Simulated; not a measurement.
# Al4Cr: valence-band photoemission, part 2 of 4

What would valence photoemission of Al4Cr look like, and what sets its shape?

DFT, LDA, plane-wave PAW, default files, scalar-relativistic (the session's first sound run).

So far: Starting point; The base run.

### Step 2. The base run (continued)

Maxima picked by a test of local sharpness, so broad peaks and shoulders can be missing; peaks within 0.45 eV of a curve's cut are left out. Valence peaks, by row:

| photon energy (eV) | binding energy (eV) | height (% of the maximum within 13 eV) | main shell | its share (%) |
| --- | --- | --- | --- | --- |
| 21.2 | 0.65 | 100 | Cr 3d | 97.65 |
| 21.2 | 0.15 | 76.57 | Cr 3d | 98.28 |
| 150 | 0.65 | 100 | Cr 3d | 95.42 |
| 150 | 0.15 | 76.04 | Cr 3d | 96.69 |
| 900 | 3.9 | 25.52 | Al 3s | 51.87 |
| 900 | 3.3 | 26.49 | Al 3s | 41.83 |
| 900 | 0.65 | 100 | Cr 3d | 85.6 |
| 900 | 0.15 | 74.32 | Cr 3d | 88.75 |
| 1487 | 4.5 | 32.58 | Al 3s | 68.01 |
| 1487 | 3.9 | 37.54 | Al 3s | 65.25 |
| 1487 | 3.3 | 36.66 | Al 3s | 55.95 |
| 1487 | 1.25 | 79.46 | Cr 3d | 66.42 |
| 1487 | 0.65 | 100 | Cr 3d | 78.25 |
| 1487 | 0.15 | 73.16 | Cr 3d | 82.42 |
| 8048 | 8.6 | 63.39 | Al 3s | 83.06 |
| 8048 | 7.35 | 72.22 | Al 3s | 86.08 |
| 8048 | 5.85 | 85.52 | Al 3s | 88.76 |
| 8048 | 5 | 86.89 | Al 3s | 87.66 |
| 8048 | 4.5 | 90.39 | Al 3s | 87.12 |
| 8048 | 3.9 | 100 | Al 3s | 87.06 |
| 8048 | 3.35 | 88.11 | Al 3s | 83.36 |
| 8048 | 2.6 | 78.95 | Al 3s | 80.1 |
| 8048 | 1.95 | 84.23 | Al 3s | 77.74 |
| 8048 | 1.55 | 84.56 | Al 3s | 71.34 |
| 8048 | 1.35 | 86.82 | Al 3s | 69.46 |
| 8048 | 0.75 | 79.01 | Al 3s | 58.33 |
| 8048 | 0.15 | 50.1 | Al 3s | 53.53 |

Shapes are the site's partial DOS without matrix elements, which overweights lines from ligand s bands. The intensity by emission energy less the core level's binding energy, zero at the Fermi level; read off at these points; values in % of the unpolarised maximum:

| emission energy less the core level's binding energy (eV) | Cr L-alpha | Al K-beta | Al K-beta, E along x | Al K-beta, E along y | Al K-beta, E along z | Al L2,3 |
| --- | --- | --- | --- | --- | --- | --- |
| -11.50 | 0.133 | 1.94 | 1.96 | 1.91 | 1.93 | 1.91 |
| -11.00 | 0.152 | 2.83 | 2.87 | 2.80 | 2.83 | 3.79 |
| -10.50 | 0.181 | 5.14 | 5.20 | 5.09 | 5.13 | 16.6 |
| -10.00 | 0.231 | 10.0 | 10.3 | 9.55 | 10.2 | 38.8 |
| -9.50 | 0.317 | 16.4 | 16.9 | 15.6 | 16.7 | 49.7 |
| -9.00 | 0.451 | 22.7 | 23.2 | 22.5 | 22.5 | 57.6 |
| -8.50 | 0.647 | 28.0 | 28.5 | 27.6 | 27.8 | 61.2 |
| -8.00 | 0.932 | 32.9 | 33.6 | 32.6 | 32.7 | 63.4 |
| -7.50 | 1.34 | 38.2 | 38.3 | 38.0 | 38.4 | 70.6 |
| -7.00 | 1.82 | 42.1 | 42.2 | 42.1 | 42.1 | 73.5 |
| -6.50 | 2.45 | 46.2 | 46.6 | 46.1 | 45.9 | 80.9 |
| -6.00 | 3.34 | 50.0 | 51.0 | 48.5 | 50.4 | 87.2 |
| -5.50 | 4.54 | 53.2 | 54.3 | 51.9 | 53.5 | 87.6 |
| -5.00 | 5.94 | 56.6 | 57.4 | 55.5 | 56.7 | 88.3 |
| -4.50 | 7.46 | 59.0 | 59.3 | 59.9 | 57.8 | 90.4 |
| -4.00 | 9.95 | 63.1 | 63.4 | 65.6 | 60.4 | 98.7 |
| -3.50 | 12.8 | 69.7 | 68.9 | 74.7 | 65.6 | 87.0 |
| -3.00 | 16.4 | 77.1 | 78.0 | 81.2 | 72.0 | 75.8 |
| -2.50 | 23.2 | 82.3 | 85.3 | 84.0 | 77.5 | 72.4 |
| -2.00 | 36.1 | 89.8 | 91.7 | 92.0 | 85.7 | 74.6 |
| -1.58 | 58.2 | 98.3 | 97.5 | 100.0 | 97.3 | 70.8 |
| -1.50 | 63.2 | 99.3 | 97.3 | 101 | 99.0 | 70.5 |
| -1.38 | 70.2 | 100.0 | 96.2 | 103 | 100 | 69.8 |
| -1.27 | 75.7 | 99.4 | 94.3 | 103 | 100 | 67.4 |
| -1.00 | 87.8 | 94.5 | 90.2 | 97.7 | 95.5 | 56.8 |
| -0.68 | 99.9 | 85.3 | 81.4 | 86.0 | 88.3 | 49.8 |
| -0.50 | 94.9 | 74.7 | 69.9 | 74.0 | 79.7 | 38.3 |
| 0.00 | 50.0 | 34.8 | 32.5 | 31.4 | 38.8 | 17.6 |
| 0.50 | 7.99 | 10.4 | 9.83 | 9.82 | 11.0 | 0.774 |
| 1.00 | 3.20 | 5.30 | 5.10 | 5.19 | 5.50 | 0.555 |

Shapes are the site's partial DOS without matrix elements, which overweights lines from ligand s bands. Emission peaks, by row:

| line | energy (eV) | height (%) |
| --- | --- | --- |
| Cr L-alpha | -0.65 | 100 |
| Al K-beta | -1.4 | 100 |
| Al K-beta, E along x | -1.55 | 97.59 |
| Al K-beta, E along y | -1.3 | 103.6 |
| Al K-beta, E along z | -1.35 | 100.6 |
| Al L2,3 | -5.8 | 88.28 |
| Al L2,3 | -5.05 | 88.46 |
| Al L2,3 | -4.5 | 90.57 |
| Al L2,3 | -3.95 | 100 |
| Al L2,3 | -1.95 | 74.86 |

Broadened DOS, unweighted empty DOS against E, zero at the Fermi level; read off at these points:

| E (eV) | broadened DOS, unweighted empty DOS (states/eV/cell) |
| --- | --- |
| -0.750 | 0.00159 |
| -0.500 | 0.0536 |
| -0.250 | 0.498 |
| 0.000 | 1.63 |
| 0.250 | 2.90 |
| 0.500 | 4.87 |
| 0.750 | 7.07 |
| 1.000 | 8.30 |
| 1.250 | 8.57 |
| 1.500 | 8.42 |
| 1.750 | 8.06 |
| 2.000 | 8.08 |
| 2.250 | 8.85 |
| 2.500 | 9.47 |
| 2.575 | 9.49 |
| 2.750 | 9.31 |
| 3.000 | 8.90 |
| 3.250 | 8.29 |
| 3.500 | 7.80 |
| 3.750 | 7.49 |
| 4.000 | 7.36 |
| 4.250 | 7.36 |
| 4.500 | 7.33 |
| 4.750 | 7.19 |
| 5.000 | 7.19 |
| 5.250 | 7.47 |
| 5.500 | 7.89 |
| 5.675 | 7.99 |
| 5.750 | 7.93 |
| 6.000 | 7.50 |
| 6.250 | 6.98 |
| 6.500 | 6.86 |
| 6.750 | 7.07 |
| 7.000 | 7.23 |

ELF in the bc plane of the conventional cell at fractional x = 0.067, with atoms of Cr and Al within 0.2 Å of it. It is the smooth field of the valence electrons, not physical close to the nuclei.

Values, 7 rows by 16 columns, each cell a mean:
```
0.27 0.55 0.38 0.60 0.64 0.50 0.52 0.64 0.65 0.54 0.49 0.63 0.62 0.41 0.51 0.33
0.26 0.64 0.33 0.59 0.54 0.53 0.47 0.51 0.52 0.48 0.52 0.52 0.63 0.32 0.63 0.31
0.51 0.65 0.39 0.63 0.48 0.47 0.51 0.40 0.39 0.51 0.48 0.44 0.65 0.39 0.62 0.55
0.56 0.47 0.42 0.44 0.56 0.48 0.61 0.51 0.48 0.62 0.49 0.56 0.44 0.43 0.46 0.55
0.28 0.39 0.43 0.38 0.59 0.31 0.32 0.53 0.52 0.34 0.32 0.53 0.42 0.41 0.41 0.29
0.39 0.29 0.33 0.32 0.40 0.64 0.49 0.47 0.51 0.40 0.74 0.37 0.33 0.35 0.26 0.40
0.47 0.26 0.25 0.46 0.50 0.35 0.30 0.56 0.59 0.30 0.38 0.46 0.47 0.32 0.19 0.50
```
Columns run along b (17.4 Å), rows up along c (5.1 Å), edges of the conventional cell, whose origin can differ from the input's. Atoms in or near the plane, at fractional coordinates: Cr at (0.64, 0.19), Cr at (0.36, 0.19), Al at (0.12, 0.08), Al at (0.88, 0.08).

Electrostatic potential energy in the bc plane of the conventional cell at fractional x = 0.067, with atoms of Cr and Al within 0.2 Å of it. With pseudopotentials it is smooth inside the atoms' cores, unlike the true potential.

Values in eV, 7 rows by 16 columns, each cell a mean:
```
  3   2   2   6   5   9   9   6   4   9   8   6   5   4   0   5
  0   9  11   9   7   3   0  10  10   2   1   8   8  11   9   2
  6   1  10   6   8   3   0  10  11   2   1   8   5  10   2   5
  8   3   9  -4   3  10   9   7   6  10   9   5  -6   8   4   7
 11   8   9   2   6  -5   0   7   5   3  -7   7   1   9   8  10
 11  -2  -1  10  10 -20 -13   9   9  -8 -22   7  10   1  -4  10
 10  -2  -3   8   9  -8  -3   6   5   1 -11   8   9  -2  -2   8
```
Columns run along b (17.4 Å; values clipped at the 3rd and 97th percentile), rows up along c (5.1 Å), edges of the conventional cell, whose origin can differ from the input's. Atoms in or near the plane, at fractional coordinates: Cr at (0.64, 0.19), Cr at (0.36, 0.19), Al at (0.12, 0.08), Al at (0.88, 0.08).

Valence density in the bc plane of the conventional cell at fractional x = 0.067, with atoms of Cr and Al within 0.2 Å of it. It is the smooth field of the valence electrons, not physical close to the nuclei.

Ten steps, logarithmic in the rise over the least value, from '0' (0 e/Å³) to '9' (18 e/Å³), each cell a mean:
```
21111001111111111111111111111111111111011112
32111100011111111111111111111111111100011123
32111000011111111111011001111111111000011123
22111100011110010010000001101100111000011112
11111100011110011111000001111100111100011111
11111100111111111111000011111111111100011111
00010000011111111111110111111111111100001100
00000000001111233211111111233211111000000000
00001110001111478521111111478621110000110000
00010001000112699731111112599731100001000100
01110001100111478621111111478621100010000111
11110001111111234211111111234211111110001111
```
Columns run along b (17.4 Å), rows up along c (5.1 Å), edges of the conventional cell, whose origin can differ from the input's. Atoms in or near the plane, at fractional coordinates: Cr at (0.64, 0.19), Cr at (0.36, 0.19), Al at (0.12, 0.08), Al at (0.88, 0.08).

The spectra weight each projected shell by its atomic cross section (Dirac–Hartree–Slater) and angular factor, for unpolarised light with the analyser at 60° from the beam. Broadening, on top of any smearing of the DOS itself: a Gaussian of 0.15 eV and a Lorentzian of 0.05 eV plus 0.03 times the binding energy (full widths), Fermi edge at 20 K. Curves are cut 10 eV under the photon energy, above any shell that the free atom's threshold puts out of reach, or at the lower edge of the window: 11.2 eV at 21.2 eV, 12 eV at 150 eV, 12 eV at 900 eV, 12 eV at 1486.7 eV and 12 eV at 8047.8 eV. A star in tables and legends marks shells that hold the states left over by the projection (1.1 % of the filled ones), a stand-in for orbitals that the files don't project on. Dipole terms alone, which is rough above 3 keV; no background, satellites or final-state effects.

How the area divides among the shells (%):

| shell | 21.2 eV | 150 eV | 900 eV | 1486.7 eV | 8047.8 eV |
| --- | --- | --- | --- | --- | --- |
| Cr 4s | 0.2 | 0.3 | 1.9 | 3.1 | 9.8 |
| Cr 3d | 90.1 | 83.3 | 51.7 | 37.0 | 4.9 |
| Al 3s | 4.8 | 6.3 | 32.4 | 46.9 | 80.7 |
| Al 3p | 4.8 | 10.1 | 13.8 | 12.5 | 4.3 |

Cross sections used, in Mb an electron:

| shell | 21.2 eV | 150 eV | 900 eV | 1486.7 eV | 8047.8 eV |
| --- | --- | --- | --- | --- | --- |
| Cr 4s | 0.055 | 0.010 | 5.4e-4 | 2.0e-4 | 4.6e-6 |
| Cr 3d | 1.9 | 0.23 | 0.0011 | 1.7e-4 | 1.7e-7 |
| Al 3s | 0.15 | 0.028 | 0.0011 | 3.5e-4 | 4.3e-6 |
| Al 3p | 0.070 | 0.018 | 1.9e-4 | 4.0e-5 | 1.0e-7 |

At this lattice the functional leaves a pressure of -6.1 GPa, which narrows the bands against the functional's own equilibrium. The starting moments died away, so the state found is non-magnetic. At the Fermi level the DOS is 8.20 states/eV a cell, and on the broadened curves Cr 3d holds 74 % of the total there.

### Step 3. With PBEsol

This step: DFT, PBEsol, plane-wave PAW, default files, scalar-relativistic.

The run is repeated with PBEsol on the same cell, to see how much the levels hang on the functional.

Contents of input.yaml:

```yaml
crystal:
  lattice:
    - [2.5787, -8.7065, 0.0]
    - [2.5787, 8.7065, 0.0]
    - [-0.91881, 0.0, 5.02743]
  atoms:
    - { symbol: Cr, position: [0.7728, 0.7728, 0.1495], spin: 3.0 }
    - { symbol: Cr, position: [0.28855, 0.56205, 0.8089], spin: 3.0 }
    - { symbol: Cr, position: [0.56205, 0.28855, 0.8089], spin: 3.0 }
    - { symbol: Al, position: [0.9929, 0.4853, 0.076] }
    - { symbol: Al, position: [0.4853, 0.9929, 0.076] }
    - { symbol: Al, position: [0.8379, 0.3051, 0.5621] }
    - { symbol: Al, position: [0.3051, 0.8379, 0.5621] }
    - { symbol: Al, position: [0.0236, 0.1766, 0.4558] }
    - { symbol: Al, position: [0.1766, 0.0236, 0.4558] }
    - { symbol: Al, position: [0.4526, 0.698, 0.3243] }
    - { symbol: Al, position: [0.698, 0.4526, 0.3243] }
    - { symbol: Al, position: [0.8149, 0.0515, 0.9229] }
    - { symbol: Al, position: [0.0515, 0.8149, 0.9229] }
    - { symbol: Al, position: [0.6177, 0.6177, 0.6353] }
    - { symbol: Al, position: [0.2655, 0.2655, 0.9952] }
magnetization:
  spin_polarized: true
kpoints:
  mp_grid: { grid: [6, 6, 6] }
  band_path:
    path:
      - [[0.0, 0.0, 0.0], [-0.5, 0.5, 0.0], [-0.5, 0.5, -0.5], [0.0, 0.0, -0.5], [0.0, 0.0, 0.0]]
      - [[0.0, 0.5, -0.5], [0.0, 0.0, 0.0], [0.0, 0.5, 0.0]]
    npoints: 10
scf:
  occupations: { method: fermi_dirac, width: 0.05 }
  n_extra_bands: 34
hamiltonian:
  xc: pbesol
  pseudopotentials: { kind: paw }
output:
  forces: true
  stress: true
  dos:
    projected: true
    de: 0.05
    e_range: [-36, 12]
    nscf_kmesh: { grid: [10, 10, 10] }
  fatbands: true
```

Run with:

```console
> dft run input.yaml --threads 4 --pin off --max-ram 8192MiB --backend cpu --events-out ev --progress --plain --runs-dir out
```

Numbers of over 12 decimals in the logs are rounded to 6 here.

Log:

```text
[...]
Crystal: 15 atoms, lattice volume = 225.746 Å³
Basis set: ecut = 420 eV, 4407 PW (Γ), exchange–correlation on 128×128×72 points (8 copies of the dense FFT grid, shifted against one another)
Bands: 73, of which v1, the nominal top of the filled ones, is band 39 counted from 1 (38 counted from 0)
Symmetry: 2 space group operations
[...]
k-points: 68 of 216 (time reversal used)
[...]
Starting moments: Σ|m| = 9 μB on 3 of 15 sites
[...]
SCF iter   1: F=—  HF=-16353.697633 eV  |F-HF|=—  |Δ(HF+E_count)|=         —  Δρ=1.28e-1 (↑1.28e-1 ↓3.94e-2)  dr2=2.61e1  dr2_m=1.26e1  M=1.007 μB ∫|m|=2.029 μB  β_m=0.30  ethr=3.10e-3  ⟨swp⟩=6.5  Hψ=48930  notcnv=0  defer=1408
[...]
SCF iter  16: F=-16344.054167 eV  HF=-16344.054167 eV  |F-HF|=2.91e-10  |Δ(HF+E_count)|=  4.95e-10  Δρ=1.85e-7 (↑1.27e-7 ↓1.85e-7)  dr2=3.00e-10  dr2_m=1.03e-11  M=0.586 μB ∫|m|=0.903 μB  ethr=1.24e-11  ⟨swp⟩=10.5  Hψ=54897  notcnv=0
SCF 1 converged in 16 iterations: F = -16344.054167 eV  dr2 = 3.00e-10
[...]
NSCF: frozen V_eff on 62 k-points
[...]
SCF converged after 16 iterations
Magnetization: 0.5861 μB (39.2930 up, 38.7070 down)
Absolute magnetization: 0.9039 μB (∫|ρ↑−ρ↓|, with the PAW one-centre terms)
[...]
Per-site moments (μB) at R_I (Å): [(0.080803, 1.020823), (0.275875, 1.017288), (0.275875, 1.017288), (-0.00518676, 1.065114), (-0.00518676, 1.065114), (-0.00615356, 1.081736), (-0.00615356, 1.081736), (-0.00702595, 1.017288), (-0.00702595, 1.017288), (-0.00496648, 1.069937), (-0.00496648, 1.069937), (-0.00515374, 1.060806), (-0.00515374, 1.060806), (-0.00404329, 1.074877), (-0.00450264, 1.069743)]
Free energy (F): -16344.054167 eV
[...]
Internal energy: -16344.000395 eV  (E = F + TS)
E sigma→0 (E₀):  -16344.027281 eV
Entropy (-TS):   -0.053771 eV (-3.585 meV/atom)
Fermi energy:    9.475224 eV
[...]
--- Forces (eV/Å), atoms counted from 1 ---
  atom   1  Cr     0.08303247     0.00000000     0.06800449
  atom   2  Cr    -0.04461066     0.05964470    -0.05217318
  atom   3  Cr    -0.04461066    -0.05964470    -0.05217318
  atom   4  Al    -0.00425601     0.11434835    -0.23821415
  atom   5  Al    -0.00425601    -0.11434835    -0.23821415
  atom   6  Al     0.03040552     0.05161193     0.21374233
  atom   7  Al     0.03040552    -0.05161193     0.21374233
  atom   8  Al     0.04136658    -0.02449537     0.04549398
  atom   9  Al     0.04136658     0.02449537     0.04549398
  atom  10  Al    -0.00005340    -0.09986817    -0.04508785
  atom  11  Al    -0.00005340     0.09986817    -0.04508785
  atom  12  Al    -0.08728497    -0.19248644    -0.00312371
  atom  13  Al    -0.08728497     0.19248644    -0.00312371
  atom  14  Al    -0.04196313     0.00000000     0.10346306
  atom  15  Al     0.08779951    -0.00000000    -0.01274135
  max |Σ_I F_I| component: 3.00e-6 eV/Å
--- Stress (GPa, compression-positive) ---
       -3.021539       0.000000       0.139356
        0.000000      -3.194398      -0.000000
        0.139356      -0.000000      -3.036684
  P = ⅓ Tr σ = -3.0842 GPa (-30.842 kbar)
--- Band table (eV; the first three rows and the last of 136) ---
  k-point 0 ↑: bands = [... 35 lower, 8.6203, 8.6330, 8.8077, 9.1002, 9.1371, 9.7390, 10.0959, 10.3847, ... 30 higher]
  k-point 1 ↑: bands = [... 35 lower, 8.5371, 8.6261, 8.8964, 8.9979, 9.2366, 9.7806, 10.2250, 10.2957, ... 30 higher]
  k-point 2 ↑: bands = [... 35 lower, 8.5955, 8.8033, 8.9591, 9.3412, 9.4055, 9.9871, 10.2656, 10.4206, ... 30 higher]
  k-point 67 ↓: bands = [... 35 lower, 8.9766, 9.1372, 9.5620, 9.5679, 9.8685, 10.2114, 10.3588, 10.7212, ... 30 higher]
```

Wall time 5.8 min (4 threads of Arm Neoverse V2, shared host); peak memory 3.9 GiB.

Numbers from this step:

```yaml
free_energy: -16344.0542 eV
energy_at_zero_smearing: -16344.0273 eV
smearing_term_ts: 0.05377 eV
fermi_energy: 9.475 eV
magnetization: 0.5861 μB
absolute_magnetization: 0.9039 μB
pressure: -3.084 GPa
share_of_occupied_states_in_no_projected_shell: 0.0114 of the occupied states in the window
dos_at_the_fermi_level: 6.362 states/eV/cell
```

The electronic bands at the labelled points (eV, zero at the Fermi level; # counts the bands kept):

| point | up #25 | up #26 | up #27 | up #28 | down #25 | down #26 | down #27 | down #28 |
| --- | --- | --- | --- | --- | --- | --- | --- | --- |
| Γ | -0.84 | -0.67 | -0.37 | -0.34 | -0.74 | -0.58 | -0.26 | -0.19 |
| halfway | -0.75 | -0.64 | -0.41 | -0.32 | -0.66 | -0.58 | -0.29 | -0.21 |
| Y | -0.67 | -0.63 | -0.54 | -0.40 | -0.62 | -0.52 | -0.49 | -0.26 |
| halfway | -0.69 | -0.36 | -0.34 | 0.01 | -0.62 | -0.21 | -0.20 | 0.13 |
| M | -0.45 | -0.12 | -0.10 | 0.23 | -0.34 | 0.09 | 0.09 | 0.40 |
| halfway | -0.44 | -0.13 | -0.11 | 0.16 | -0.31 | 0.03 | 0.09 | 0.31 |
| A | -0.46 | -0.15 | -0.12 | 0.08 | -0.30 | -0.04 | 0.10 | 0.22 |
| halfway | -0.87 | -0.63 | -0.30 | -0.16 | -0.78 | -0.56 | -0.19 | -0.04 |
| Γ | -0.84 | -0.67 | -0.37 | -0.34 | -0.74 | -0.58 | -0.26 | -0.19 |
| jump to L2 | -0.20 | -0.15 | -0.09 | 0.50 | -0.03 | 0.03 | 0.15 | 0.62 |
| halfway | -0.47 | -0.39 | -0.23 | 0.17 | -0.33 | -0.27 | -0.07 | 0.32 |
| Γ | -0.84 | -0.67 | -0.37 | -0.34 | -0.74 | -0.58 | -0.26 | -0.19 |
| halfway | -0.61 | -0.54 | -0.40 | -0.16 | -0.51 | -0.44 | -0.25 | -0.04 |
| V2 | -0.65 | -0.35 | -0.15 | 0.47 | -0.52 | -0.24 | 0.02 | 0.63 |

Of the projections kept (Cr s, Cr d, Al s, Al p, not projected), the largest for each band there; the rest of the weight can lie on other orbitals:

| point | up #25 | up #26 | up #27 | up #28 | down #25 | down #26 | down #27 | down #28 |
| --- | --- | --- | --- | --- | --- | --- | --- | --- |
| Γ | Cr d 0.59 | Cr d 0.59 | Cr d 0.75 | Cr d 0.72 | Cr d 0.61 | Cr d 0.57 | Cr d 0.75 | Cr d 0.72 |
| Y | Al p 0.66 | Cr d 0.61 | Cr d 0.64 | Cr d 0.70 | Al p 0.69 | Cr d 0.61 | Cr d 0.63 | Cr d 0.71 |
| M | Cr d 0.73 | Cr d 0.84 | Cr d 0.67 | Cr d 0.69 | Cr d 0.69 | Cr d 0.84 | Cr d 0.68 | Cr d 0.68 |
| A | Cr d 0.80 | Cr d 0.60 | Cr d 0.80 | Cr d 0.71 | Cr d 0.80 | Cr d 0.61 | Cr d 0.80 | Cr d 0.70 |
| Γ | Cr d 0.59 | Cr d 0.59 | Cr d 0.75 | Cr d 0.72 | Cr d 0.61 | Cr d 0.57 | Cr d 0.75 | Cr d 0.72 |
| L2 | Cr d 0.88 | Cr d 0.89 | Cr d 0.81 | Cr d 0.68 | Cr d 0.86 | Cr d 0.89 | Cr d 0.79 | Cr d 0.67 |

This run's widths, added to any smearing of the DOS itself: Gaussian 0.15 eV, Lorentzian 0.1 eV plus 0.05 an eV of depth. Table of intensity by binding energy, zero at the Fermi level; values in % of the maximum within 13 eV:

| binding energy (eV) | 21.2 eV | 100 eV | 1486.7 eV | 8047.8 eV | 9251.7 eV |
| --- | --- | --- | --- | --- | --- |
| -1.0 | 1.27 | 1.29 | 1.69 | 1.91 | 1.89 |
| -0.5 | 2.80 | 2.81 | 3.27 | 3.10 | 3.04 |
| 0.0 | 36.5 | 36.1 | 34.9 | 21.8 | 21.0 |
| 0.5 | 89.5 | 89.3 | 86.4 | 53.2 | 51.2 |
| 1.0 | 81.7 | 82.2 | 88.6 | 70.9 | 69.1 |
| 1.5 | 61.0 | 62.2 | 78.8 | 82.3 | 81.0 |
| 2.0 | 33.9 | 35.3 | 59.3 | 83.6 | 82.9 |
| 2.5 | 22.6 | 24.0 | 49.6 | 80.7 | 80.3 |
| 3.0 | 16.9 | 18.3 | 46.3 | 83.2 | 83.0 |
| 3.5 | 14.2 | 15.4 | 47.0 | 91.8 | 91.7 |
| 4.0 | 12.1 | 13.0 | 47.9 | 99.2 | 99.2 |
| 4.5 | 9.66 | 10.5 | 43.3 | 92.0 | 92.1 |
| 5.0 | 8.37 | 9.21 | 41.5 | 89.8 | 89.8 |
| 5.5 | 7.17 | 7.91 | 40.0 | 88.6 | 88.6 |
| 6.0 | 6.10 | 6.78 | 38.8 | 87.9 | 88.0 |
| 6.5 | 5.14 | 5.75 | 36.0 | 83.0 | 83.1 |
| 7.0 | 4.38 | 4.93 | 33.0 | 77.4 | 77.6 |
| 7.5 | 3.84 | 4.32 | 31.2 | 74.3 | 74.6 |
| 8.0 | 3.24 | 3.61 | 28.4 | 68.9 | 69.2 |
| 8.5 | 2.84 | 3.09 | 26.6 | 66.0 | 66.4 |
| 9.0 | 2.51 | 2.63 | 24.9 | 63.6 | 64.0 |
| 9.5 | 2.10 | 2.09 | 21.7 | 57.0 | 57.5 |
| 10.0 | 1.59 | 1.47 | 16.8 | 45.3 | 45.8 |
| 10.5 | 0.891 | 0.798 | 9.24 | 25.2 | 25.4 |
| 11.0 | 0.375 | 0.358 | 3.40 | 8.96 | 9.05 |
| 11.5 | - | 0.227 | 1.83 | 4.67 | 4.71 |
| 12.0 | - | 0.169 | 1.21 | 3.04 | 3.06 |

Spectra as before, but with a recipe of its own (widths, and in some runs the light), which changes peak heights and what is resolved: Gaussian 0.15 eV, Lorentzian 0.1 eV plus 0.05 times the binding energy, linear light, analyser at 0°, Fermi edge at 20 K; some photon energies differ too.

The two runs compared:

| quantity | this run | base run | difference |
| --- | --- | --- | --- |
| DOS at the Fermi level (states/eV/cell) | 6.3621 | 8.2003 | -1.84 |

(Continued in part 3 of 4.)

[Logs are printed without paths, hosts, clocks, repeated set-up lines and the standing remarks that a program may print on its own settings, such as how far it seeks lower states.]

[Hosts, paths, dates, database ids (printed as entryN), source tags and the programs' standing remarks are cut or masked in the printed files.]

[Maps of the electrostatic potential energy from the program leave out the sawtooth potential of an applied field or a dipole correction, so their vacuum need not be flat; work functions include it.]

[Peak lists hold at most the 14 tallest peaks of each spectrum; further lines can be left out.]
